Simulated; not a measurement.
**Photoemission of amorphous In2O3**

Aim: make a small model of amorphous In2O3 and see how disorder spreads its core levels and valence spectrum. Spin–orbit coupling is left out of the bands throughout.

Program: an electronic-structure code. Level of theory: DFT, PBEsol, plane-wave PAW, scalar-relativistic; PAW set soft_1. Results are calculated unless marked as measured.

Report form: the programs' logs are mostly left out.

### 1. The structure

The cell holds 40 atoms: 16 In and 24 O. Cell: a = 8.322 Å, b = 8.322 Å, c = 8.322 Å, α = 90.0°, β = 90.0°, γ = 90.0°. How the cell was made: glass; density 6.4 g/cm³; hottest run set to 3000 K; random start, relaxed, three short dynamics runs, relaxed.

### 2. Relaxation

Random starting positions are first pushed apart, with loose settings.

input.yaml

```yaml
crystal:
  lattice:
    - [8.3217267106, 0.0, 0.0]
    - [0.0, 8.3217267106, 0.0]
    - [0.0, 0.0, 8.3217267106]
  atoms:
    - { symbol: In, position: [0.6250954666, 0.897213801, 0.7756856902] }
    - { symbol: In, position: [0.22520719, 0.3001662849, 0.8735534454] }
    - { symbol: In, position: [0.0052653046, 0.8212284184, 0.7970694288] }
    - { symbol: In, position: [0.4679349528, 0.3030324268, 0.2784256121] }
    - { symbol: In, position: [0.0356802788, 0.5148888203, 0.4662060253] }
    - { symbol: In, position: [0.5077722363, 0.8713393767, 0.361264059] }
    - { symbol: In, position: [0.8740770261, 0.6622147383, 0.1316158158] }
    - { symbol: In, position: [0.344210667, 0.5902909823, 0.6836843733] }
[... 28 atom lines left out ...]
    - { symbol: O, position: [0.4315378133, 0.2029286065, 0.5082814389] }
    - { symbol: O, position: [0.0679969201, 0.7312656344, 0.2521065641] }
    - { symbol: O, position: [0.1765807011, 0.6876348827, 0.8114886269] }
    - { symbol: O, position: [0.241088696, 0.2984295496, 0.1804440227] }
kpoints:
  mp_grid: { grid: [1, 1, 1] }
scf:
  occupations: { method: fermi_dirac, width: 0.1 }
  n_extra_bands: 26
hamiltonian:
  xc: pbesol
  pseudopotentials: { kind: paw, paw: { folder: soft_1 }, xc_functional: pbe }
output:
  forces: true
basis:
  ecutwfc: 320
relax:
  f_tol: 0.2
  max_steps: 25
```

Started as:

```console
$ dft run input.yaml --threads 8 --pin off --max-ram 23552MiB --backend cpu --events-out ev --progress --plain --runs-dir out
```

The job ended after 34 s (8 threads of Arm Neoverse V2, shared host; peak memory 0.55 GiB).

The run stopped without converging, so none of its numbers is a property of the system.

The program's message: “Error: geometry relaxation did not converge after 25 steps: max|allowed force component| = 8.49e-1 eV/Å (threshold 2.0e-1). Raise `relax.max_steps` over both its present limit and 25, loosen `relax.f_ …”

### 3. Dynamics at 3000 K

A short run with the thermostat set to 3000 K, starting from rest and too brief to equilibrate, lets the random network rearrange; the cutoff and mesh are cut down, since only a plausible structure is wanted. It starts from the last accepted geometry of the run before, which hadn't met its force target.

input.yaml

```yaml
crystal:
  lattice:
    - [8.3217267106, 0.0, 0.0]
    - [0.0, 8.3217267106, 0.0]
    - [0.0, 0.0, 8.3217267106]
  atoms:
    - { symbol: In, position: [0.59473895, 0.8879734, 0.88146502] }
    - { symbol: In, position: [0.09160214, 0.36244461, 0.8541255] }
    - { symbol: In, position: [-0.05622884, 0.7134607, 0.75833336] }
    - { symbol: In, position: [0.52340327, 0.3253582, 0.26477354] }
    - { symbol: In, position: [0.14452337, 0.54836756, 0.36426298] }
    - { symbol: In, position: [0.55589941, 0.93394163, 0.33793011] }
    - { symbol: In, position: [0.8054749, 0.59399199, 0.10966871] }
    - { symbol: In, position: [0.33722472, 0.60070814, 0.62749766] }
[... 28 atom lines left out ...]
    - { symbol: O, position: [0.71234868, 0.17247106, 0.73278674] }
    - { symbol: O, position: [0.1115039, 0.69534583, 0.15762594] }
    - { symbol: O, position: [0.16521403, 0.60960521, 0.83343713] }
    - { symbol: O, position: [0.21472383, 0.29339127, 0.07278393] }
kpoints:
  mp_grid: { grid: [1, 1, 1] }
scf:
  occupations: { method: fermi_dirac, width: 0.1 }
  n_extra_bands: 26
hamiltonian:
  xc: pbesol
  pseudopotentials: { kind: paw, paw: { folder: soft_1 }, xc_functional: pbe }
output:
  forces: true
basis:
  ecutwfc: 320
md:
  timestep: 1.5
  n_steps: 495
  ensemble: nvt_langevin
  temperature: 3000
  seed: 2
```

It took 10 min on 8 threads; peak memory 0.6 GiB.

Rows from the run:

| time (fs) | T (K) | potential (meV/atom) |
| --- | --- | --- |
| 0.0 | 0 | 0.0 |
| 49.5 | 1329 | 91.6 |
| 99.0 | 1832 | 171.3 |
| 148.5 | 3035 | 167.6 |
| 198.0 | 3489 | 133.0 |
| 247.5 | 2901 | 216.6 |
| 297.0 | 2739 | 239.6 |
| 346.5 | 3449 | 173.3 |
| 396.0 | 4032 | 130.0 |
| 445.5 | 3481 | 204.4 |
| 495.0 | 3039 | 127.7 |
| 544.5 | 3226 | 134.8 |
| 594.0 | 3081 | 166.5 |
| 643.5 | 2866 | 83.2 |
| 693.0 | 3371 | 14.0 |
| 742.5 | 2641 | 54.4 |

Mean square displacement at the end: In 0.96 Å², O 3.0 Å².

Positions (Å) and forces (eV/Å) at 742.5 fs:

```xyz
40
Lattice="8.322 0.000 0.000 0.000 8.322 0.000 0.000 0.000 8.322" Properties=species:S:1:pos:R:3:forces:R:3 pbc="T T T"
In    5.038    7.963    6.609    1.404   -1.048    0.193
In    0.913    3.797    7.941    2.426   -0.889   -2.259
In   -0.266    6.660    7.546   -1.097    5.039    2.219
In    4.341    3.456    2.246   -1.167    0.185    0.283
In    1.387    4.167    2.777   -1.442    2.772   -3.538
In    5.276    7.795    1.890    0.940    0.626    0.531
In    6.692    4.716    1.052    0.925    1.374    0.417
In    2.534    6.052    5.635    0.352    0.126   -0.519
In    0.584    1.054    1.869   -0.713   -1.838   -1.090
In    2.678    6.813    1.980   -2.173   -0.396    0.435
In    4.754    3.357    5.895    0.274    0.992    0.877
In    7.306    2.396    4.003   -2.064    0.215    0.186
In    6.683    6.473    4.083    1.657   -2.901    1.466
In    2.506    1.362    4.727   -0.427    0.983    0.266
In    2.850    9.535    8.286   -0.685    1.066   -2.979
In   -1.494    1.813    7.897    0.332   -3.159    1.528
O     4.842    2.047   -0.628   -1.806   -0.324   -0.337
O     2.197    2.619    6.598    1.666   -0.033   -0.492
O     4.661    2.475    4.018   -1.343   -0.659    1.215
O     2.782    0.890    1.947   -0.744   -1.094    2.555
O     8.969    9.322    7.952    2.145   -2.897    0.059
O     2.453    3.330    1.155    0.742    0.813    0.254
O     4.000    7.639    0.414   -1.052   -0.518   -2.630
O     6.997    4.943    7.298   -1.391   -2.149    2.340
O     9.591    8.040    3.923    0.687    0.983   -1.259
O    -2.005    3.036    2.060   -2.553   -2.436    0.371
O     6.932   -0.112    0.884    0.581    1.075   -1.557
O     4.596    5.509    5.440    0.070   -0.557    1.022
O     9.110    7.162    4.899   -0.692   -0.526   -0.242
O    -0.599    4.629    3.013   -1.165    1.826    1.584
O     2.563    5.356    3.682    1.538    1.696   -0.037
O     6.909    7.296    6.037   -1.907    1.237   -0.156
O     3.188   -0.188    5.924   -0.046    0.069    0.233
O     6.154   -0.034    3.600   -0.315    1.775    0.383
O     4.765    5.613    2.405    1.222    0.625   -1.371
O     9.349    2.742    3.900   -0.322   -5.254    2.498
O     6.879    2.175    6.020   -0.703    1.361   -3.851
O     0.477    6.471    1.248    1.763   -0.481    0.374
O     1.095    5.481    7.001    4.523   -0.774   -2.323
O    -0.218    2.686    0.713    0.559    3.095    3.349
```

From the last frames. Pair distribution g(r) against r; read off at these points:

| r (Å) | O–O | O–In | In–In |
| --- | --- | --- | --- |
| 0.04 | 0 | 0 | 0 |
| 0.18 | 0 | 0 | 0 |
| 0.33 | 0 | 0 | 0 |
| 0.47 | 0 | 0 | 0 |
| 0.69 | 0 | 0 | 0 |
| 0.84 | 0 | 0 | 0 |
| 0.98 | 0 | 0 | 0 |
| 1.13 | 0 | 0 | 0 |
| 1.27 | 0 | 0 | 0 |
| 1.42 | 0.271 | 0 | 0 |
| 1.57 | 0 | 0 | 0 |
| 1.71 | 0 | 0 | 0 |
| 1.93 | 0 | 3.03 | 0 |
| 2.08 | 0.190 | 3.52 | 0 |
| 2.22 | 0.222 | 4.53 | 0 |
| 2.37 | 0.293 | 1.39 | 0 |
| 2.51 | 0.520 | 1.10 | 0 |
| 2.66 | 1.43 | 1.19 | 0 |
| 2.73 | 1.83 | 1.15 | 0 |
| 2.80 | 1.60 | 0.913 | 0.626 |
| 2.95 | 1.98 | 0.660 | 0.778 |
| 3.02 | 1.98 | 0.651 | 0.876 |
| 3.17 | 0.954 | 0.572 | 0.920 |
| 3.31 | 1.42 | 0.205 | 1.40 |
| 3.39 | 1.98 | 0.358 | 1.07 |
| 3.46 | 1.23 | 0.411 | 2.01 |
| 3.60 | 0.757 | 0.821 | 2.60 |
| 3.75 | 1.21 | 0.656 | 2.36 |
| 3.90 | 0.901 | 0.662 | 0.527 |
| 4.11 | 1.34 | 1.13 | 0.763 |
| 4.26 | 0.753 | 1.01 | 1.08 |
| 4.41 | 0.662 | 0.961 | 1.14 |
| 4.55 | 1.06 | 1.41 | 0.683 |
| 4.70 | 0.806 | 1.36 | 0.809 |
| 4.84 | 0.641 | 1.18 | 0.393 |
| 4.99 | 0.483 | 1.54 | 1.16 |
| 5.13 | 0.799 | 1.03 | 0.443 |
| 5.35 | 0.868 | 1.37 | 1.14 |
| 5.50 | 0.787 | 1.01 | 0.834 |
| 5.64 | 1.40 | 0.940 | 0.695 |
| 5.79 | 1.06 | 0.899 | 1.60 |

Beyond half the shortest lattice vector, 4.2 Å, g(r) counts periodic images.

This step gave:

- free energy: -101841.0522 eV
- energy at zero smearing: -101841.0459 eV
- smearing term TS: 0.01259 eV
- Fermi energy: 9.100 eV
- gap by band count: 1.089 eV
- symmetry operations: 1

### 4. Dynamics at 1650 K

A short run with the thermostat set to 1650 K, starting from rest and too brief to equilibrate, lets it settle further; the cutoff and mesh are cut down, since only a plausible structure is wanted.

input.yaml

```yaml
crystal:
  lattice:
    - [8.3217267106, 0.0, 0.0]
    - [0.0, 8.3217267106, 0.0]
    - [0.0, 0.0, 8.3217267106]
  atoms:
    - { symbol: In, position: [0.6054374164, 0.9568532195, 0.7942405813] }
    - { symbol: In, position: [0.1097450024, 0.456279067, 0.9542391585] }
    - { symbol: In, position: [-0.0319811839, 0.8002775549, 0.9068225445] }
    - { symbol: In, position: [0.5216594566, 0.4153371741, 0.2698661821] }
    - { symbol: In, position: [0.1667124608, 0.5007909855, 0.3336449963] }
    - { symbol: In, position: [0.6340338165, 0.9366870198, 0.2270732609] }
    - { symbol: In, position: [0.8041499164, 0.5667391725, 0.1264070724] }
    - { symbol: In, position: [0.3045010071, 0.7271951729, 0.6771392395] }
[... 28 atom lines left out ...]
    - { symbol: O, position: [0.8265898011, 0.2613352778, 0.7234035157] }
    - { symbol: O, position: [0.0573731211, 0.7776606638, 0.149973921] }
    - { symbol: O, position: [0.1315744337, 0.6585817155, 0.8412380884] }
    - { symbol: O, position: [-0.0262372004, 0.3227972386, 0.0856599988] }
kpoints:
  mp_grid: { grid: [1, 1, 1] }
scf:
  occupations: { method: fermi_dirac, width: 0.1 }
  n_extra_bands: 26
hamiltonian:
  xc: pbesol
  pseudopotentials: { kind: paw, paw: { folder: soft_1 }, xc_functional: pbe }
output:
  forces: true
basis:
  ecutwfc: 320
md:
  timestep: 1.5
  n_steps: 396
  ensemble: nvt_langevin
  temperature: 1650
  seed: 2
```

Wall time 7.1 min (8 threads); peak memory 0.56 GiB.

The trajectory, sampled:

| time (fs) | T (K) | potential (meV/atom) |
| --- | --- | --- |
| 0.0 | 0 | 0.0 |
| 39.0 | 1350 | -157.8 |
| 79.5 | 1694 | -186.4 |
| 118.5 | 1833 | -151.4 |
| 159.0 | 1602 | -130.8 |
| 198.0 | 1570 | -160.5 |
| 237.0 | 1626 | -192.6 |
| 277.5 | 1699 | -199.6 |
| 316.5 | 1965 | -218.1 |
| 357.0 | 1843 | -231.7 |
| 396.0 | 1548 | -202.4 |
| 435.0 | 1250 | -179.9 |
| 475.5 | 1331 | -175.2 |
| 514.5 | 1641 | -204.2 |
| 555.0 | 1657 | -229.0 |
| 594.0 | 1257 | -189.1 |

Mean square displacement at the end: In 0.80 Å², O 0.88 Å².

Positions (Å) and forces (eV/Å) at 594.0 fs:

```xyz
40
Lattice="8.322 0.000 0.000 0.000 8.322 0.000 0.000 0.000 8.322" Properties=species:S:1:pos:R:3:forces:R:3 pbc="T T T"
In    5.138    6.586    7.025    1.036    0.924    3.817
In    2.075    3.761    8.339   -1.363    1.532   -0.039
In    0.235    7.362    7.343    0.020   -0.160    2.346
In    4.172    4.447    2.690    3.472   -1.393    0.540
In    0.944    4.240    3.616   -2.032   -0.780   -0.642
In    5.320    8.877    1.936   -0.455   -0.747   -1.230
In    7.161    5.275    1.704    0.281    2.337   -3.033
In    2.788    6.407    5.392    0.344   -1.204   -1.196
In   -0.042    1.236    1.786    1.334   -0.595   -0.810
In    2.581    7.166    1.502   -2.908   -2.211   -1.323
In    4.311    3.352    5.986   -3.111    2.793   -0.153
In    6.583    2.155    4.372    0.880    0.229   -3.257
In    6.326    6.894    4.342    1.495   -1.109   -1.348
In    2.690    1.251    4.334   -0.881   -1.059   -0.957
In    3.144    9.323    7.548    0.635   -2.253    1.204
In   -2.252    2.975    8.381    1.978   -0.940   -0.872
O     3.998    2.891   -0.188   -0.310    0.089    0.338
O     2.437    2.313    6.218   -1.373    1.373   -0.026
O     4.206    2.555    4.169    1.884   -0.629   -1.879
O     3.240    0.391    2.320    1.120    3.938    3.324
O     9.732    8.741    8.604    0.307    0.167   -0.986
O     2.861    5.191    1.434   -1.092   -1.138   -0.816
O     4.274    7.700    0.296    0.369    0.348   -1.866
O     6.393    4.979    8.004   -0.107    0.931    1.044
O     9.761    7.335    4.145    1.503    1.468   -0.709
O    -2.624    2.849    2.115   -0.829   -0.384   -0.108
O     6.784    0.947    0.181   -0.197    0.698    1.562
O     4.957    5.433    5.427   -1.155   -0.100   -0.919
O     8.738    6.393    4.250   -2.021   -2.062    0.361
O    -1.217    4.396    3.421    0.757   -0.658    3.310
O     2.819    4.548    4.139   -0.659    1.517    2.078
O     6.865    7.511    6.210   -0.091    0.048    0.302
O     3.742   -0.069    5.760    0.254   -0.332   -0.204
O     7.009    0.412    3.316   -1.170    0.624    0.361
O     5.315    6.665    2.513    0.323   -1.315    0.725
O     9.193    2.039    3.749   -1.028    0.723   -0.626
O     6.134    2.812    6.065    2.606   -0.160    3.497
O     0.075    7.010    1.490    0.335   -0.812   -1.389
O     2.246    5.847    7.257   -1.373   -0.214    0.410
O     0.239    3.356    1.251    1.222    0.518   -0.830
```

The pair distribution g(r) has structure finer than the step of the table below, so its rows give means over 0.25 Å, whole bins alone (the curve runs from 0.0364 to 5.79 Å). Peaks (Å: height): O–O 2.512: 1.47, 3.022: 3.08, 3.167: 2.51, 3.532: 1.32, 3.968: 1.51, 4.332: 1.03, 5.570: 1.18; O–In 2.148: 4.89, 2.512: 1.79, 3.459: 0.805, 4.769: 1.74, 5.061: 1.63; In–In 3.022: 3.10, 3.240: 2.58, 3.532: 2.86, 4.114: 1.49, 4.915: 1.53, 5.133: 1.03, 5.643: 1.31.

From the last frames. Table of pair distribution g(r) by r; means over each step:

| r (Å) | O–O | O–In | In–In |
| --- | --- | --- | --- |
| 1.00 | 0 | 0 | 0 |
| 1.25 | 0.197 | 0 | 0 |
| 1.50 | 0.145 | 0 | 0 |
| 1.75 | 0 | 0.188 | 0 |
| 2.00 | 0 | 3.08 | 0 |
| 2.25 | 0.00704 | 3.66 | 0 |
| 2.50 | 0.820 | 1.19 | 0 |
| 2.75 | 0.937 | 0.485 | 0.0852 |
| 3.00 | 2.62 | 0.416 | 1.58 |
| 3.25 | 1.51 | 0.466 | 1.79 |
| 3.50 | 0.849 | 0.526 | 2.28 |
| 3.75 | 0.988 | 0.503 | 1.46 |
| 4.00 | 1.26 | 0.664 | 1.27 |
| 4.25 | 0.883 | 1.31 | 0.634 |
| 4.50 | 0.616 | 1.39 | 0.609 |
| 4.75 | 0.768 | 1.50 | 0.705 |
| 5.00 | 0.810 | 1.35 | 0.861 |
| 5.25 | 0.846 | 1.10 | 0.648 |
| 5.50 | 1.04 | 0.852 | 0.851 |

Beyond half the shortest lattice vector, 4.2 Å, g(r) counts periodic images.

Numbers from this step:

* free energy: -101848.6167 eV
* energy at zero smearing: -101848.6157 eV
* smearing term TS: 0.002029 eV
* Fermi energy: 9.142 eV
* gap by band count: 1.489 eV

### 5. Dynamics at 300 K

A short run with the thermostat set to 300 K, starting from rest and too brief to equilibrate, lets it settle further; the cutoff and mesh are cut down, since only a plausible structure is wanted.

input.yaml

```yaml
crystal:
  lattice:
    - [8.3217267106, 0.0, 0.0]
    - [0.0, 8.3217267106, 0.0]
    - [0.0, 0.0, 8.3217267106]
  atoms:
    - { symbol: In, position: [0.6173906732, 0.791432248, 0.8442353393] }
    - { symbol: In, position: [0.249337271, 0.4519664498, 1.0021190446] }
    - { symbol: In, position: [0.0282606754, 0.8846186231, 0.8824329547] }
    - { symbol: In, position: [0.5013281077, 0.5344226981, 0.3232402863] }
    - { symbol: In, position: [0.113390096, 0.5094955652, 0.4345608842] }
    - { symbol: In, position: [0.639256143, 1.0666778468, 0.2326814983] }
    - { symbol: In, position: [0.8604943544, 0.633837865, 0.2048080765] }
    - { symbol: In, position: [0.3350640343, 0.7699653775, 0.6479707613] }
[... 28 atom lines left out ...]
    - { symbol: O, position: [0.7371650375, 0.3379009954, 0.7288659622] }
    - { symbol: O, position: [0.0090484355, 0.842390162, 0.1791030789] }
    - { symbol: O, position: [0.2698744171, 0.7026473683, 0.8720397212] }
    - { symbol: O, position: [0.0287730389, 0.4032424912, 0.1503751282] }
kpoints:
  mp_grid: { grid: [1, 1, 1] }
scf:
  occupations: { method: fermi_dirac, width: 0.1 }
  n_extra_bands: 26
hamiltonian:
  xc: pbesol
  pseudopotentials: { kind: paw, paw: { folder: soft_1 }, xc_functional: pbe }
output:
  forces: true
basis:
  ecutwfc: 320
md:
  timestep: 1.5
  n_steps: 264
  ensemble: nvt_langevin
  temperature: 300
  seed: 2
```

Elapsed: 4.2 min, on 8 threads; peak memory 0.57 GiB.

Rows from the run:

| time (fs) | T (K) | potential (meV/atom) |
| --- | --- | --- |
| 0.0 | 0 | 0.0 |
| 27.0 | 626 | -92.1 |
| 52.5 | 717 | -132.5 |
| 79.5 | 636 | -150.9 |
| 105.0 | 420 | -141.5 |
| 132.0 | 388 | -149.4 |
| 159.0 | 420 | -163.3 |
| 184.5 | 423 | -174.3 |
| 211.5 | 306 | -166.7 |
| 237.0 | 321 | -175.5 |
| 264.0 | 309 | -171.2 |
| 291.0 | 310 | -179.1 |
| 316.5 | 348 | -176.5 |
| 343.5 | 353 | -175.6 |
| 369.0 | 351 | -177.7 |
| 396.0 | 314 | -170.0 |

Mean square displacement at the end: In 0.13 Å², O 0.18 Å².

Positions (Å) and forces (eV/Å) at 396.0 fs:

```xyz
40
Lattice="8.322 0.000 0.000 0.000 8.322 0.000 0.000 0.000 8.322" Properties=species:S:1:pos:R:3:forces:R:3 pbc="T T T"
In    5.392    6.895    7.502   -0.190   -0.322    0.317
In    1.798    4.012    8.175    0.241    0.499   -1.034
In   -0.019    7.296    7.639    1.535   -0.909    1.106
In    4.223    4.425    2.768    1.173   -1.169    0.259
In    1.166    4.342    3.448   -1.075   -0.535    1.198
In    5.016    8.458    2.084    0.722    0.385    0.181
In    7.185    5.045    1.752   -0.668    0.401   -0.459
In    2.688    6.554    5.519   -0.190   -0.441    0.577
In   -0.081    1.102    1.783    0.006    0.505    0.306
In    2.150    7.121    1.637    0.443   -0.116   -0.370
In    4.157    3.657    6.045    0.152    0.270   -0.971
In    6.701    2.508    4.221   -0.510    0.361   -0.352
In    6.656    6.816    4.432    0.346    0.013    0.578
In    2.570    1.301    4.259   -0.689    1.185    1.153
In    2.987    9.534    7.584    0.272   -1.173    1.138
In   -1.946    2.854    8.123   -0.359    0.646    1.431
O     3.914    3.117   -0.194    0.219   -0.168    0.331
O     2.176    2.602    6.312   -0.744    0.869   -0.526
O     4.332    2.544    4.117    0.268    1.136   -0.196
O     3.036    0.755    2.391    0.669   -0.955   -0.763
O     9.687    8.646    8.660   -1.031    0.975   -0.500
O     2.417    4.834    1.769   -0.060    0.650    0.175
O     3.910    7.667    0.391    0.337    0.129   -0.226
O     6.437    5.195    8.091    0.258    0.229    0.211
O     9.904    7.485    3.747   -0.397   -0.031   -0.041
O    -2.353    3.371    1.975   -0.816   -0.455    0.243
O     6.481    0.796    0.609    0.200    0.057   -0.235
O     4.694    5.844    5.920    0.104   -0.373   -0.679
O     8.874    6.573    4.365    0.740   -0.242   -0.267
O    -0.953    4.582    3.958    0.614    0.173   -0.016
O     2.901    4.788    4.534   -0.465   -0.707   -1.059
O     6.940    7.826    6.349   -1.213   -0.382   -1.285
O     3.281    0.113    5.827    0.399    0.716    0.122
O     6.706    0.562    3.442   -0.385   -1.042   -0.430
O     5.448    6.253    2.773   -0.422    0.654   -0.280
O     8.921    2.177    3.564    0.509    0.435   -0.205
O     6.047    2.643    6.163   -0.047    0.204   -0.038
O     0.081    6.667    1.362   -0.092    0.454    0.320
O     1.674    6.092    7.309    0.034   -1.027    0.219
O     0.039    3.372    0.740    0.110   -0.899    0.068
```

From the last frames. Pair distribution g(r) against r; read off at these points:

| r (Å) | O–O | O–In | In–In |
| --- | --- | --- | --- |
| 0.04 | 0 | 0 | 0 |
| 0.18 | 0 | 0 | 0 |
| 0.33 | 0 | 0 | 0 |
| 0.47 | 0 | 0 | 0 |
| 0.69 | 0 | 0 | 0 |
| 0.84 | 0 | 0 | 0 |
| 0.98 | 0 | 0 | 0 |
| 1.13 | 0 | 0 | 0 |
| 1.27 | 0 | 0 | 0 |
| 1.42 | 0 | 0 | 0 |
| 1.57 | 0 | 0 | 0 |
| 1.71 | 0 | 0 | 0 |
| 1.93 | 0 | 0.165 | 0 |
| 2.08 | 0 | 5.52 | 0 |
| 2.22 | 0 | 5.24 | 0 |
| 2.37 | 0 | 2.49 | 0 |
| 2.51 | 0.520 | 0.910 | 0 |
| 2.58 | 1.47 | 0.215 | 0 |
| 2.66 | 0.774 | 0.0871 | 0 |
| 2.80 | 1.74 | 0.365 | 0 |
| 2.95 | 2.51 | 0.259 | 1.13 |
| 3.02 | 2.22 | 0 | 0.539 |
| 3.17 | 2.07 | 0.429 | 3.68 |
| 3.31 | 1.12 | 0.168 | 3.03 |
| 3.46 | 1.44 | 0.617 | 2.31 |
| 3.60 | 1.56 | 0.363 | 2.75 |
| 3.75 | 1.01 | 0.569 | 1.44 |
| 3.82 | 2.13 | 0.589 | 2.19 |
| 3.90 | 0.702 | 0.838 | 1.13 |
| 4.11 | 0.921 | 0.690 | 0.727 |
| 4.26 | 0.572 | 1.02 | 0.102 |
| 4.41 | 0.831 | 0.655 | 0.729 |
| 4.55 | 0.937 | 1.60 | 0.238 |
| 4.70 | 0.607 | 1.91 | 0.0836 |
| 4.84 | 0.816 | 1.71 | 0.525 |
| 4.99 | 0.956 | 1.20 | 0.593 |
| 5.13 | 0.778 | 1.24 | 0.397 |
| 5.35 | 1.20 | 1.45 | 0.494 |
| 5.50 | 0.760 | 0.611 | 1.38 |
| 5.64 | 1.00 | 1.09 | 1.26 |
| 5.79 | 1.13 | 0.850 | 0.954 |

Beyond half the shortest lattice vector, 4.2 Å, g(r) counts periodic images.

This step gave:

| Quantity | Value |
| --- | --- |
| free energy | -101855.4170 eV |
| Fermi energy | 9.087 eV |
| gap by band count | 2.836 eV |

(Continued in part 2 of 2.)

[Logs are printed without paths, hosts, clocks, repeated set-up lines and the standing remarks that a program may print on its own settings, such as how far it seeks lower states.]

[Hosts, paths, dates, database ids (printed as entryN), source tags and the programs' standing remarks are cut or masked in the printed files.]

[Maps of the electrostatic potential energy from the program leave out the sawtooth potential of an applied field or a dipole correction, so their vacuum need not be flat; work functions include it.]
